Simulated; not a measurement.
## Simulated STM of Co monolayer on Ir(100), started antiferromagnetic

Wanted: filled- and empty-state images of Co monolayer on Ir(100), started antiferromagnetic.

Calculated with an electronic-structure code; plane-wave DFT, PBE, built-in PAW, in the first sound run; inputs show where later runs differ.

In doubt: warnings of the run leave room for a lower electronic state, so energies may not be the lowest and differences between runs may mislead.

## Step 1: The starting structure

The cell holds 10 atoms: 8 Ir and 2 Co. Cell: a = 3.840 Å, b = 3.840 Å, c = 24.557 Å, α = 90.0°, β = 90.0°, γ = 90.0°. Vacuum lies along c.

## Step 2: Relaxation

The structure is relaxed first, because levels and dipoles at a surface follow the positions of the outer atoms.

Contents of input.yaml:

```yaml
crystal:
  lattice:
    - [3.84, 0.0, 0.0]
    - [0.0, 3.84, 0.0]
    - [0.0, 0.0, 24.5574468085]
  atoms:
    - { symbol: Ir, position: [0.0, 0.0, 0.3461271877] }
    - { symbol: Ir, position: [0.5, 0.5, 0.3461271877] }
    - { symbol: Ir, position: [0.0, 0.5, 0.4243112112] }
    - { symbol: Ir, position: [0.5, 0.0, 0.4243112112] }
    - { symbol: Ir, position: [0.0, 0.0, 0.5024952348] }
    - { symbol: Ir, position: [0.5, 0.5, 0.5024952348] }
    - { symbol: Ir, position: [0.0, 0.5, 0.5806792584] }
    - { symbol: Ir, position: [0.5, 0.0, 0.5806792584] }
    - { symbol: Co, position: [0.0, 0.0, 0.6538728123], spin: 3.0 }
    - { symbol: Co, position: [0.5, 0.5, 0.6538728123], spin: -3.0 }
magnetization:
  spin_polarized: true
kpoints:
  mp_grid: { grid: [7, 7, 1] }
hamiltonian:
  xc: pbe
scf:
  occupations: { method: fermi_dirac, width: 0.1 }
  convergence: { dr2_threshold: 1.0e-08 }
efield:
  axis: 3
  dipole_correction: true
  ramp_position: 0.97
  ramp_width: 0.06
relax:
  f_tol: 0.015
  max_steps: 90
  constraints: [{ sites: [0, 1, 2, 3] }]
output:
  write_potential: true
  write_density: true
  volumetric_format: npy
```

Launch:

```
> dft run input.yaml --threads 4 --pin off --max-ram 6144MiB --backend cpu --events-out ev --progress --plain --runs-dir out
```

Numbers of over 12 decimals in the logs are rounded to 6 here.

Output:

```text
Engine: dft, x86_64-unknown-linux-gnu
Pseudopotentials: kind: paw
Pseudopotential: Ir, paw, valence charge 17, recommended cutoff 420 eV (normal), Ir.paw
Pseudopotential: Co, paw, valence charge 17, recommended cutoff 420 eV (normal), Co.paw
Functional definition: PBE
  parameter kappa = 0.804
  parameter beta = 0.066725
  exchange = pbe_x(kappa = kappa, mu = beta*pi^2/3)
  correlation = pbe_c(beta = beta)
Crystal: 10 atoms, lattice volume = 362.114 Å³
Basis set: ecut = 420 eV, 7099 PW (Γ), exchange–correlation on 54×54×360 points (8 copies of the dense FFT grid, shifted against one another)
Bands: 106, of which v1, the nominal top of the filled ones, is band 85 counted from 1 (84 counted from 0)
Symmetry: 8 space group operations
k-points: 10 of 49
Non-local potential: Ir, projectors of the file, l = 0: 3, l = 1: 2, l = 2: 2, l = 3: 1
Non-local potential: Co, projectors of the file, l = 0: 3, l = 1: 2, l = 2: 3, l = 3: 1
PAW form: soft (Blöchl's): semilocal exchange-correlation on the pseudo side does not see the compensation charge
PAW one-centre angular grid: Ir, 590 points (default); XC on 64 Gauss nodes
PAW one-centre angular grid: Co, 590 points (default); XC on 64 Gauss nodes
Initial density: superposition of atomic densities (neutral atoms: chi_scale 0, normalization atom)
Starting moments: Σ|m| = 6 μB on 2 of 10 sites
Initial wavefunctions: pseudopotential atomic-orbital guess
Functional: x = pbe(κ = 0.804, μ = 0.219515), c = pbe(β = 0.066725)
SCF iter   1: F=—  HF=-105729.460542 eV  |F-HF|=—  |Δ(HF+E_count)|=         —  Δρ=1.82e-2 (↑1.82e-2 ↓1.82e-2)  dr2=1.21e1  dr2_m=2.19e-1  M=-0.000 μB ∫|m|=5.613 μB  β_m=0.30  ethr=3.10e-3  p=-0.000 e·Å  D=-1.19e-6 V/Å  ΔV_dip=0.00 eV  dr2_dipole=2.40e0  V_vac-E_F(+/−)=6.59/6.59 eV  ⟨swp⟩=7.5  Hψ=9290  notcnv=0  defer=30
Mixer restart at iter 1: flushing history
efield: sawtooth ramp at fractional position 0.9700 (set: `efield.ramp_position`, or a place that a band, a saddle search or an elastic batch's reference lends), width 0.0600; the density the first Hamiltonian is built on has a dipole p = -0.000 e·Å; the dipole correction subtracts the counter field D = -1.19e-6 V/Å, which shifts the + side's vacuum level by +0.00 eV against the − side's; the planar-averaged density in the ramp window peaks in size at 6.5e-6 e/Å³
preconditioner: auto → LDOS  [metal: Δε(μ)=0.010 eV  Ē_g=6.915 eV  σ=0.100 eV  W_gap=0.03  n_scr=90 (ndim 8)  ℏωp=18.5 eV  f_vac=0.551  D(μ)=15.22/eV (n_scr^D=132)]
spin=Collinear: LDOS preconditioning applied to the charge; magnetization (m = ρ↑ − ρ↓) channel mixes plain (no charge-response kernel on spin).
SCF iter   2: F=—  HF=-105728.706745 eV  |F-HF|=—  |Δ(HF+E_count)|=   7.54e-1  Δρ=1.40e-2 (↑1.40e-2 ↓1.40e-2)  dr2=4.49e0  dr2_m=2.91e-1  M=-0.000 μB ∫|m|=5.451 μB  β_m=0.45  ethr=3.10e-3  p=0.027 e·Å  D=1.36e-2 V/Å  ΔV_dip=-0.33 eV  dr2_dipole=1.13e0  V_vac-E_F(+/−)=5.88/6.21 eV  ⟨swp⟩=3.0  Hψ=3480  notcnv=0  defer=78
density mixer auto → msr1: a metal under ldos (density of states about μ 2.61 of a free-electron gas's, 90 screened modes)
SCF iter   3: F=—  HF=-105728.839941 eV  |F-HF|=—  |Δ(HF+E_count)|=   1.33e-1  Δρ=1.12e-2 (↑1.12e-2 ↓1.12e-2)  dr2=2.05e-1  dr2_m=3.88e-1  M=-0.000 μB ∫|m|=5.011 μB  β_m=0.73  ethr=2.64e-3  p=0.075 e·Å  D=3.74e-2 V/Å  ΔV_dip=-0.92 eV  dr2_dipole=4.81e-2  V_vac-E_F(+/−)=4.89/5.81 eV  ⟨swp⟩=2.1  Hψ=2467  notcnv=0  defer=78
SCF iter   4: F=—  HF=-105729.342007 eV  |F-HF|=—  |Δ(HF+E_count)|=         —  Δρ=1.66e-2 (↑1.66e-2 ↓1.66e-2)  dr2=8.16e-1  dr2_m=8.72e-1  M=-0.000 μB ∫|m|=4.061 μB  β_m=0.73  ethr=1.21e-4  p=0.084 e·Å  D=4.21e-2 V/Å  ΔV_dip=-1.03 eV  dr2_dipole=2.53e-1  V_vac-E_F(+/−)=4.56/5.59 eV  ⟨swp⟩=3.4  Hψ=4664  notcnv=0  defer=70
SCF iter   5: F=—  HF=-105729.313059 eV  |F-HF|=—  |Δ(HF+E_count)|=   2.89e-2  Δρ=5.47e-3 (↑5.47e-3 ↓5.46e-3)  dr2=3.05e-2  dr2_m=9.45e-2  M=-0.000 μB ∫|m|=4.086 μB  β_m=0.86  ethr=1.21e-4  p=0.076 e·Å  D=3.80e-2 V/Å  ΔV_dip=-0.93 eV  dr2_dipole=7.60e-3  V_vac-E_F(+/−)=4.69/5.62 eV  ⟨swp⟩=2.0  Hψ=3320  notcnv=0  defer=70
SCF iter   6: F=—  HF=-105729.344755 eV  |F-HF|=—  |Δ(HF+E_count)|=   3.17e-2  Δρ=2.14e-3 (↑2.13e-3 ↓2.14e-3)  dr2=1.06e-1  dr2_m=9.08e-3  M=-0.000 μB ∫|m|=3.875 μB  β_m=0.73  ethr=1.79e-5  p=0.083 e·Å  D=4.15e-2 V/Å  ΔV_dip=-1.02 eV  dr2_dipole=1.07e-2  V_vac-E_F(+/−)=4.50/5.52 eV  ⟨swp⟩=2.7  Hψ=4655  notcnv=0  defer=72
SCF iter   7: F=—  HF=-105729.327492 eV  |F-HF|=—  |Δ(HF+E_count)|=   1.73e-2  Δρ=5.21e-4 (↑5.21e-4 ↓5.20e-4)  dr2=3.41e-3  dr2_m=1.81e-4  M=0.000 μB ∫|m|=3.877 μB  β_m=0.65  ethr=1.79e-5  p=0.087 e·Å  D=4.36e-2 V/Å  ΔV_dip=-1.07 eV  dr2_dipole=1.48e-4  V_vac-E_F(+/−)=4.48/5.55 eV  ⟨swp⟩=3.1  Hψ=4344  notcnv=0  defer=72
SCF iter   8: F=—  HF=-105729.326976 eV  |F-HF|=—  |Δ(HF+E_count)|=   5.16e-4  Δρ=2.27e-4 (↑2.27e-4 ↓2.27e-4)  dr2=4.26e-4  dr2_m=8.32e-5  M=0.000 μB ∫|m|=3.867 μB  β_m=0.69  ethr=2.01e-6  p=0.089 e·Å  D=4.42e-2 V/Å  ΔV_dip=-1.09 eV  dr2_dipole=8.57e-5  V_vac-E_F(+/−)=4.47/5.55 eV  ⟨swp⟩=2.6  Hψ=3573  notcnv=0  defer=72
SCF iter   9: F=—  HF=-105729.327199 eV  |F-HF|=—  |Δ(HF+E_count)|=   2.22e-4  Δρ=1.67e-4 (↑1.67e-4 ↓1.66e-4)  dr2=9.34e-5  dr2_m=4.85e-5  M=0.000 μB ∫|m|=3.866 μB  β_m=0.84  ethr=2.51e-7  p=0.089 e·Å  D=4.44e-2 V/Å  ΔV_dip=-1.09 eV  dr2_dipole=2.41e-7  V_vac-E_F(+/−)=4.46/5.55 eV  ⟨swp⟩=2.2  Hψ=3945  notcnv=0  defer=72
SCF iter  10: F=—  HF=-105729.327397 eV  |F-HF|=—  |Δ(HF+E_count)|=   1.98e-4  Δρ=1.37e-4 (↑1.36e-4 ↓1.37e-4)  dr2=1.36e-4  dr2_m=3.45e-5  M=-0.000 μB ∫|m|=3.859 μB  β_m=0.92  ethr=5.50e-8  p=0.090 e·Å  D=4.49e-2 V/Å  ΔV_dip=-1.10 eV  dr2_dipole=3.12e-5  V_vac-E_F(+/−)=4.45/5.55 eV  ⟨swp⟩=3.0  Hψ=4840  notcnv=0  defer=72
SCF iter  11: F=—  HF=-105729.327496 eV  |F-HF|=—  |Δ(HF+E_count)|=   9.88e-5  Δρ=9.84e-5 (↑9.84e-5 ↓9.73e-5)  dr2=1.03e-4  dr2_m=1.28e-5  M=0.000 μB ∫|m|=3.854 μB  β_m=0.90  ethr=5.50e-8  p=0.090 e·Å  D=4.49e-2 V/Å  ΔV_dip=-1.10 eV  dr2_dipole=1.97e-5  V_vac-E_F(+/−)=4.45/5.55 eV  ⟨swp⟩=2.6  Hψ=4049  notcnv=0  defer=72
SCF iter  12: F=—  HF=-105729.327541 eV  |F-HF|=—  |Δ(HF+E_count)|=   4.51e-5  Δρ=5.46e-5 (↑5.45e-5 ↓5.46e-5)  dr2=7.53e-5  dr2_m=5.98e-6  M=0.000 μB ∫|m|=3.850 μB  β_m=0.84  ethr=5.50e-8  p=0.089 e·Å  D=4.47e-2 V/Å  ΔV_dip=-1.10 eV  dr2_dipole=3.69e-5  V_vac-E_F(+/−)=4.45/5.55 eV  ⟨swp⟩=2.8  Hψ=4128  notcnv=0  defer=72
[...]
SCF iter   3: F=—  HF=-105729.548403 eV  |F-HF|=—  |Δ(HF+E_count)|=   9.23e-7  Δρ=2.65e-5 (↑2.65e-5 ↓2.65e-5)  dr2=4.10e-6  dr2_m=1.26e-6  M=-0.000 μB ∫|m|=3.313 μB  β_m=0.70  ethr=1.04e-8  p=0.080 e·Å  D=4.00e-2 V/Å  ΔV_dip=-0.98 eV  dr2_dipole=2.42e-7  V_vac-E_F(+/−)=4.56/5.55 eV  ⟨swp⟩=2.2  Hψ=2614  notcnv=0  defer=70
SCF iter   4: F=—  HF=-105729.548404 eV  |F-HF|=—  |Δ(HF+E_count)|=   9.82e-7  Δρ=1.05e-5 (↑1.05e-5 ↓1.05e-5)  dr2=3.33e-7  dr2_m=2.96e-7  M=-0.000 μB ∫|m|=3.312 μB  β_m=0.81  ethr=2.41e-9  p=0.080 e·Å  D=4.00e-2 V/Å  ΔV_dip=-0.98 eV  dr2_dipole=1.92e-9  V_vac-E_F(+/−)=4.56/5.55 eV  ⟨swp⟩=2.2  Hψ=3127  notcnv=0  defer=70
SCF iter   5: F=—  HF=-105729.548404 eV  |F-HF|=—  |Δ(HF+E_count)|=   2.89e-7  Δρ=7.85e-6 (↑7.84e-6 ↓7.85e-6)  dr2=6.11e-7  dr2_m=1.33e-7  M=-0.000 μB ∫|m|=3.312 μB  β_m=0.81  ethr=1.96e-10  p=0.080 e·Å  D=4.00e-2 V/Å  ΔV_dip=-0.98 eV  dr2_dipole=2.17e-7  V_vac-E_F(+/−)=4.56/5.55 eV  ⟨swp⟩=3.0  Hψ=4751  notcnv=0  defer=70
SCF iter   6: F=—  HF=-105729.548404 eV  |F-HF|=—  |Δ(HF+E_count)|=   1.02e-8  Δρ=2.98e-6 (↑2.98e-6 ↓2.98e-6)  dr2=4.21e-8  dr2_m=1.94e-8  M=-0.000 μB ∫|m|=3.312 μB  β_m=0.91  ethr=1.96e-10  p=0.080 e·Å  D=3.99e-2 V/Å  ΔV_dip=-0.98 eV  dr2_dipole=9.23e-9  V_vac-E_F(+/−)=4.57/5.55 eV  ⟨swp⟩=2.1  Hψ=3102  notcnv=0  defer=70
SCF iter   7: F=—  HF=-105729.548404 eV  |F-HF|=—  |Δ(HF+E_count)|=   4.30e-8  Δρ=2.28e-6 (↑2.27e-6 ↓2.28e-6)  dr2=4.46e-8  dr2_m=7.44e-9  M=-0.000 μB ∫|m|=3.312 μB  β_m=0.79  ethr=2.48e-11  p=0.080 e·Å  D=3.99e-2 V/Å  ΔV_dip=-0.98 eV  dr2_dipole=3.55e-9  V_vac-E_F(+/−)=4.57/5.55 eV  ⟨swp⟩=3.0  Hψ=4188  notcnv=0  defer=70
SCF iter   8: F=—  HF=-105729.548404 eV  |F-HF|=—  |Δ(HF+E_count)|=   1.86e-9  Δρ=8.65e-7 (↑8.65e-7 ↓8.65e-7)  dr2=4.56e-9  dr2_m=1.73e-9  M=-0.000 μB ∫|m|=3.311 μB  β_m=0.80  ethr=2.48e-11  p=0.080 e·Å  D=3.99e-2 V/Å  ΔV_dip=-0.98 eV  dr2_dipole=5.29e-11  V_vac-E_F(+/−)=4.57/5.55 eV  ⟨swp⟩=2.8  Hψ=4056  notcnv=0  defer=70
SCF iter   9: F=-105729.548404 eV  HF=-105729.548404 eV  |F-HF|=1.79e-9  |Δ(HF+E_count)|=   5.31e-9  Δρ=5.17e-7 (↑4.56e-7 ↓5.17e-7)  dr2=1.92e-9  dr2_m=5.99e-10  M=0.000 μB ∫|m|=3.311 μB  ethr=2.68e-12  p=0.080 e·Å  D=3.99e-2 V/Å  ΔV_dip=-0.98 eV  dr2_dipole=3.06e-10  V_vac-E_F(+/−)=4.57/5.55 eV  ⟨swp⟩=6.3  Hψ=14644  notcnv=0
SCF 5 converged in 9 iterations: F = -105729.548404 eV  dr2 = 1.92e-9
  greatest PAW one-centre occupation: 1.002 electrons in one spin orbital (limit 2), on the Co atom at site 8 (counted from 0), in its partial waves of l = 1
relax step   5: F+E_penalty+E_count = -105729.54840433 eV  Δ(F+E_penalty+E_count) = -1.484e-4 eV  max|allowed force component| = 2.821e-3 eV/Å  Δτ_max = 0.0020 Å  (9 SCF iters, accepted)
NSCF: frozen V_eff on 10 k-points
the band table was solved once a step of the walk had ended and its energy, with any forces and stress, was formed, with the checks that follow a solve (11079 applications of the Hamiltonian). They found nothing against the state; the energy, forces and stress were not computed again (output.eigenvalues in the input reference)
WARN: The output density's exchange-correlation potential varies sharply where the density is thin. Do not read a vacuum level from v_tot or v_xc, or from such a field of the output density. On a cell that repeats whose density bears no net charge and no dipole along the vacuum's axis use v_es (v_loc + v_h of the components); under efield.dipole_correction with no amplitude use v_es + v_field, which holds any externa [...]
WARN: an SCF from ferromagnetic starting moments (0.00, 0.00, 0.00, 0.00, 0.00, 0.00, 0.00, 0.00, -3.00, -3.00 Bohr magnetons, atom by atom) was not made, by what the run has read of turns of its moments that order reads lower: the deck asks for what bars it, or types moments that do (magnetization.spin_polarized, in the input reference, names some of the keys), or the run goes by scf.lower_state_search: light, the default, which as a rule tries one only behind a close that has lost an order of both signs, or on which an open d or half-filled 4f shell of a PAW file has lost a moment that was set nearer to Hund's than to what is left; [rest of the remark cut]
SCF converged after 9 iterations
Magnetization: 0.0000 μB (85.0000 up, 85.0000 down)
Absolute magnetization: 3.3170 μB (∫|ρ↑−ρ↓|, with the PAW one-centre terms)
Spin contamination: 1.0831 ħ² per cell (⟨S²⟩ above its minimum at these occupations)
Per-site moments (μB) at R_I (Å): [(0.020756, 1.120057), (-0.020756, 1.120057), (2.857957403540036e-8, 1.120057), (2.857957430150051e-8, 1.120057), (-0.060841, 1.120057), (0.060841, 1.120057), (-7.83171382419563e-8, 1.037157), (-7.831713834661243e-8, 1.037157), (1.402937, 1.037157), (-1.402937, 1.037157)]
Free energy (F): -105729.548404 eV
Harris-Foulkes:  -105729.548404 eV  (|F-HF|=1.79e-9)
Internal energy: -105729.042575 eV  (E = F + TS)
E sigma→0 (E₀):  -105729.295490 eV
Entropy (-TS):   -0.505829 eV (-50.583 meV/atom)
Fermi energy:    6.030982 eV
Dipole field:    D = 0.039950 V/Å  (p = 0.079947 e·Å, saw-weighted, corrected)
Work function:   Φ+ = 4.5652 eV   Φ− = 5.5463 eV
Levels:          The Fermi level and band energies are counted from a zero that moves with the ramp; work functions are not
--- Per-component energies (eV) ---
  E_band       = -4213.446714
  E_kinetic    = 5874.979709
  E_local      = -294104.900558  (includes V_loc(G=0)·N_el)
  E_nonlocal   = 1501.724549
  E_hartree    = 144076.936428
  E_xc         = -2451.539232
  E_vxc        = -2797.118592  (∫ρ·V_xc dr)
  E_paw        = -76822.914574  (= ΣΔE_a)
  E_vpaw       = -2841.719877  (= ΣTr[D̂ρ^β])
  E_aug_tail   = 0.000623  (compensation charges beyond the density's cutoff)
  E_efield     = 0.001597  (sawtooth field / dipole correction)
  E_vefield    = -0.280142  (∫n·V_field dr)
  E_ewald      = 116196.668882
  E_smearing   = -0.505829  (= −TS)
  E_closure    = 0.000000  (closes the sum)
  Σ components = -105729.548404   (vs F -105729.548404, Δ=0.00e0)
--- Forces (eV/Å), atoms counted from 1 ---
  atom   1  Ir     0.00000000     0.00000000     0.68103957
  atom   2  Ir     0.00000000     0.00000000     0.68103934
  atom   3  Ir    -0.00000000     0.00000000    -0.67933154
  atom   4  Ir    -0.00000000     0.00000000    -0.67933154
  atom   5  Ir    -0.00000000     0.00000000    -0.00282113
  atom   6  Ir    -0.00000000    -0.00000000    -0.00282110
  atom   7  Ir     0.00000000    -0.00000000     0.00146740
  atom   8  Ir     0.00000000    -0.00000000     0.00146740
  atom   9  Co    -0.00000000    -0.00000000    -0.00036067
  atom  10  Co    -0.00000000     0.00000000    -0.00035890
  max |Σ_I F_I| component: 1.12e-5 eV/Å
--- Band table (eV; the first three rows and the last of 20) ---
  k-point 0 ↑: bands = [... 81 lower, 6.1950, 6.3962, 6.3962, 6.5279, 6.5556, 6.7390, 6.7932, 7.0177, ... 17 higher]
  k-point 1 ↑: bands = [... 81 lower, 6.0528, 6.1556, 6.3006, 6.3151, 6.4579, 6.4709, 6.6184, 6.6837, ... 17 higher]
  k-point 2 ↑: bands = [... 81 lower, 5.6909, 5.8212, 5.9059, 5.9216, 6.0272, 6.0717, 6.1029, 6.1918, ... 17 higher]
  k-point 9 ↓: bands = [... 81 lower, 5.5554, 5.9070, 6.0901, 6.1742, 6.2321, 6.3576, 6.4578, 6.6003, ... 17 higher]
--- Relaxed structure (5 steps of the walk, 5 accepted, 0 SCFs on fresh bases) ---
  F+E_penalty+E_count = -105729.54840433 eV   max|allowed force component| = 2.821e-3 eV/Å
  atoms:
    - { symbol: Ir, position: [0.0, 0.0, 0.346127] }
    - { symbol: Ir, position: [0.5, 0.5, 0.346127] }
    - { symbol: Ir, position: [0.0, 0.5, 0.424311] }
    - { symbol: Ir, position: [0.5, 0.0, 0.424311] }
    - { symbol: Ir, position: [1.20035983236565e-18, 0, 0.503461] }
    - { symbol: Ir, position: [0.5, 0.5, 0.503461] }
    - { symbol: Ir, position: [4.429571155309952e-18, 0.5, 0.584244] }
    - { symbol: Ir, position: [0.5, 0.0, 0.584244] }
    - { symbol: Co, position: [-4.376835236904883e-18, 0, 0.650350] }
    - { symbol: Co, position: [0.5, 0.5, 0.650350] }
```

It took 86 s on 4 threads of Intel Xeon Platinum 8488C (Sapphire Rapids), shared host; peak memory 1.4 GiB.

Relaxation path:

| step | energy less that of the first step (eV) | largest force component (eV/Å) |
| --- | --- | --- |
| 1 | 0.0000 | 1.3577 |
| 2 | -0.1702 | 0.2919 |
| 3 | -0.2164 | 0.1499 |
| 4 | -0.2207 | 0.0408 |
| 5 | -0.2209 | 0.0028 |

Forces are held to the 8 operations that the run works with; a distortion that breaks them can't arise in this run.

The atoms that moved most (Å):

| atom | dx | dy | dz | length |
| --- | --- | --- | --- | --- |
| Ir7 | 0.000 | 0.000 | 0.088 | 0.088 |
| Ir8 | 0.000 | 0.000 | 0.088 | 0.088 |
| Co9 | 0.000 | 0.000 | -0.087 | 0.087 |
| Co10 | 0.000 | 0.000 | -0.087 | 0.087 |
| Ir6 | 0.000 | 0.000 | 0.024 | 0.024 |
| Ir5 | 0.000 | 0.000 | 0.024 | 0.024 |

Numbers from this step:

| Quantity | Value |
| --- | --- |
| energy at zero smearing | -105729.2955 eV |
| work function, upper face | 4.565 eV |
| work function, lower face | 5.546 eV |
| dipole along the normal | 0.07995 e·Å |
| step between the vacuum levels | -0.9811 eV |

Site moment by atom:

| atom | site moment (μB) |
| --- | --- |
| Ir1 | 0.02 |
| Ir2 | -0.02 |
| Ir3 | 0.00 |
| Ir4 | 0.00 |
| Ir5 | -0.06 |
| Ir6 | 0.06 |
| Ir7 | 0.00 |
| Ir8 | 0.00 |
| Co9 | 1.40 |
| Co10 | -1.40 |

The relaxation took 5 steps and lowered the energy by 0.22 eV; the largest force on the free atoms ends at 0.0028 eV/Å.

The work function of the upper face is 4.57 eV.

(Continued in part 2 of 3.)

[Logs are printed without paths, hosts, clocks, repeated set-up lines and the standing remarks that a program may print on its own settings, such as how far it seeks lower states.]

[Hosts, paths, dates, database ids (printed as entryN), source tags and the programs' standing remarks are cut or masked in the printed files.]
